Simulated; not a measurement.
# One crystal, many levels of theory: Bi2Te3 (quintuple layer), part 2 of 2

Aim: the gap of Bi2Te3 (quintuple layer) at several levels of theory on one structure, with the time that each takes.

Density functionals, hybrids and G0W0, plane waves, PAW. Known limits of the many-body steps: finite bands, screening cutoff and k mesh; no spin-orbit coupling in G0W0; screening cutoff under 40 eV in some runs.

So far. Step 5 (HSE06 on the 3×3×1 mesh): Over mesh and listed points the gap is 1.444 eV, from k = (0.100, 0.100, 0.000) to k = Γ. The least direct gap found is 1.826 eV, at k = Γ. On the 3×3×1 mesh alone the same run gives 1.826 eV, so that mesh misses an edge of HSE06: 1.826 − 1.444 = +0.382 eV. HSE06 against PBE: 1.444 − 0.952 = +0.492 eV. The runs also differ in mesh (6×6×1 and 3×3×1), so how much of this comes from the functional alone is not known.

### 7. G0W0@PBE, 6×6×1 mesh, 773 empty bands, screening to 65 eV, PAW set soft_1 files

G0W0 replaces the xc potential by a self-energy built once from the orbitals of the start. Levels are corrected in the window of bands that the input names, at points of the mesh.

This step: G0W0 on PBE, plane waves, PAW; PAW set soft_1.

Contents of input.yaml:

```yaml
crystal:
  lattice:
    - [4.4255494105, 0.0, 0.0]
    - [-2.2127747053, 3.8326382152, 0.0]
    - [0.0, 0.0, 38.3]
  atoms:
    - { symbol: Te, position: [0.0, 0.0, 0.5] }
    - { symbol: Bi, position: [0.3333333333, 0.6666666667, 0.5538264211] }
    - { symbol: Bi, position: [0.6666666667, 0.3333333333, 0.4461735789] }
    - { symbol: Te, position: [0.6666666667, 0.3333333333, 0.5988334388] }
    - { symbol: Te, position: [0.3333333333, 0.6666666667, 0.4011665612] }
  periodic: [true, true, false]
kpoints:
  mp_grid: { grid: [6, 6, 1] }
hamiltonian:
  xc: pbe
  pseudopotentials: { kind: paw, paw: { folder: soft_1 } }
scf:
  occupations: { method: fixed }
  convergence: { dr2_threshold: 1.0e-10 }
gw:
  n_empty_bands: 773
  ecut_chi: 65.0
  qp_bands: [v2, c2]
  qp_kpoints: band_edges
  screening: { model: contour_deformation }
```

The run is started by

```bash
dft run input.yaml --threads 4 --pin off --max-ram 17510MiB --backend cpu --events-out ev --progress --plain --runs-dir out
```

Numbers of over 12 decimals in the logs are rounded to 6 here.

The log of the run:

```text
[...]
Crystal: 5 atoms, lattice volume = 649.627 Å³
Basis set: ecut = 420 eV, 12783 PW (Γ)
Bands: 47, of which v1, the nominal top of the filled ones, is band 39 counted from 1 (38 counted from 0)
Symmetry: 12 space group operations
[...]
k-points: 7 of 36
[...]
1    41     -3.5127   -10.3144    -2.8178   -13.3551  0.7183    -3.2882    -3.2899  root
[...]
6    38     -5.8173   -14.8437     1.2053   -13.3859  0.7026    -6.0723    -6.0698  root
     6    39     -5.8173   -14.8437     1.2053   -13.3859  0.7026    -6.0723    -6.0698  root
     6    40     -3.4477    -9.1239    -3.0311   -12.3523  0.7216    -3.2492    -3.2505  root
     6    41     -2.8642    -9.9384    -3.1999   -13.3866  0.7063    -2.6134    -2.6159  root
[key lines of the parts left out:]
SCF converged after 12 iterations
Free energy (F): -45739.791201 eV
Fermi energy:    -5.477839 eV
```

Elapsed: 16 min, on 4 threads of Arm Neoverse V1, shared host; peak memory 7.9 GiB; 62 min of CPU time.

Numbers from this step:

* bands summed: 812
* plane waves in the screening matrix: 741
* G0W0 gap over the corrected points: 1.414 eV
* k of the valence top: 0, 0.1667, 0
* k of the conduction bottom: 0, 0, 0
* starting gap on the mesh: 0.9921 eV
* Z at the valence top: 0.7074
* Z at the conduction bottom: 0.7387
* least direct G0W0 gap over the corrected points: 1.709 eV

Over all 7 irreducible mesh points the G0W0 gap is 1.414 eV, from k = (0.000, 0.167, 0.000) to k = Γ. The PBE gap of this run on the mesh is 0.992 eV. The two states that bound the G0W0 gap lie that far apart at the start, so the correction of the gap is 1.414 − 0.992 = +0.422 eV.

### 8. All levels together

Each gap is the least one over the points named; times are wall times on shared hosts, not benchmarks. A G0W0 time includes the run's own self-consistent start. Runs with listed points see these and the mesh alone, so an edge that moves elsewhere is missed. Rows marked * are further runs, not shown as steps, whose inputs differ from the G0W0 step on the same start in the columns given; solver thresholds can differ too.

```csv
level,mesh,"files, cutoff","bands summed, screening",points,gap (eV),valence top,conduction bottom,least direct gap (eV),time
PBE,6×6×1,"soft_1 PAW, 420 eV",-,mesh and path,0.952,"(0.100, 0.100, 0.000)",Γ,1.233,11 s
PBE+SOC,6×6×1,"soft_1 PAW, 420 eV",-,mesh and path,0.198,"(0.200, 0.000, 0.000)",Γ,0.301,2.2 min
r2SCAN,6×6×1,"soft_1 PAW, 500 eV",-,mesh and listed points,1.256,"(0.100, 0.100, 0.000)",Γ,1.599,15 s
HSE06,3×3×1,"soft_1 PAW, 420 eV",-,mesh and listed points,1.444,"(0.100, 0.100, 0.000)",Γ,1.826,1.9 min
PBE0,3×3×1,"soft_1 PAW, 420 eV",-,mesh and listed points,1.983,"(0.100, 0.100, 0.000)",Γ,2.358,1.8 min
G0W0@PBE*,6×6×1,"soft_1 PAW, 420 eV","166, 19.5 eV",all 7 irreducible mesh points,1.301,"(0.000, 0.167, 0.000)",Γ,1.609,72 s
G0W0@PBE*,6×6×1,"soft_1 PAW, 420 eV","398, 39 eV",all 7 irreducible mesh points,1.345,"(0.000, 0.167, 0.000)",Γ,1.644,4 min
G0W0@PBE,6×6×1,"soft_1 PAW, 420 eV","812, 65 eV",all 7 irreducible mesh points,1.414,"(0.000, 0.167, 0.000)",Γ,1.709,16 min
G0W0@PBE*,3×3×1,"soft_1 PAW, 420 eV","398, 39 eV",all 3 irreducible mesh points,1.419,Γ,Γ,1.419,49 s
```

### 9. Outcome

```json
{
  "PBE, over mesh and path": "0.952 eV",
  "PBE+SOC, over mesh and path": "0.198 eV",
  "r2SCAN, over mesh and listed points": "1.256 eV",
  "HSE06, over mesh and listed points": "1.444 eV",
  "PBE0, over mesh and listed points": "1.983 eV",
  "G0W0@PBE (812 bands, 6×6×1), over all 7 irreducible mesh points": "1.414 eV",
  "known limits": "finite bands, screening cutoff and k mesh; no spin-orbit coupling in G0W0; screening cutoff under 40 eV in some runs"
}
```

What this shows: The rows run from 0.198 eV (PBE+SOC) to 1.983 eV (PBE0). They differ in mesh, plane-wave cutoff, bands and screening cutoff of G0W0 and the points over which the gap was sought as well as in level, so only pairs that share these are like for like. PBE0 against HSE06: 1.983 − 1.444 = +0.539 eV, with the same mesh, files and cutoff, and both edges at the same k points. G0W0@PBE (812 bands, 6×6×1) moves the gap of its own start on the mesh by 1.414 − 0.992 = +0.422 eV, between the same two levels. Over mesh and path, PBE puts the valence top at k = (0.100, 0.100, 0.000), where no G0W0 correction was computed. The G0W0 gap over the whole zone is therefore not known from this run; at its settings it can only be equal to or under the 1.414 eV found, and no correction is carried over from another point. For the start itself the gap is 0.952 eV over mesh and path and 0.992 eV on the mesh of the G0W0 run. What spin-orbit coupling does to the G0W0 levels was not computed, so no sum with the G0W0 gap is formed. For G0W0@PBE: from 166 bands and 19.5 eV to 812 bands and 65 eV the gap moves by 1.414 − 1.301 = +0.113 eV (rung by rung 1.301, 1.345, 1.414 eV); bands and screening cutoff rise together, so their parts are not told apart. A line in one over the bands through the two highest rungs gives 1.414 + (1.414 − 1.345) × 398 / (812 − 398) = 1.480 eV, and through the pair below 1.345 + (1.345 − 1.301) × 166 / (398 − 166) = 1.376 eV. The two differ by 0.104 eV, not under the 0.030 eV asked, so the law does not hold well over these rungs and the limit is not known. With the 3×3×1 mesh in place of the 6×6×1 mesh and all else as in the G0W0@PBE row with 398 bands, the gap differs by 1.419 − 1.345 = +0.074 eV, and that of the start by 1.240 − 0.992 = +0.248 eV; an edge lies at another k point, so this need not be the shift of one pair of states. The G0W0 runs are scalar-relativistic. G0W0 is shown with one set of atomic data (soft_1 PAW), so the error from the files is not known here. A screening cutoff under 40 eV is crude: G0W0@PBE with 166 bands at 19.5 eV and G0W0@PBE with 398 bands at 39 eV. Failed or unusable runs of this series, left out of the table: G0W0@HSE06 (6×6×1 mesh, soft_1 PAW files, 420 eV, 359 empty bands) reached its time limit after 20 min.

[Paths, hosts, dates, memory and timing lines, banners, echoed tables and standing remarks are left out of the program output.]

[Logs are printed without paths, hosts, clocks, repeated set-up lines and the standing remarks that a program may print on its own settings, such as how far it seeks lower states.]

[Runs of the session that timed out or met a known fault of the program may be left out.]

[Cells called generated may have been cut or substituted from an entry of the Crystallography Open Database or the Materials Project.]

[Hosts, paths, dates, database ids (printed as entryN), source tags and the programs' standing remarks are cut or masked in the printed files.]
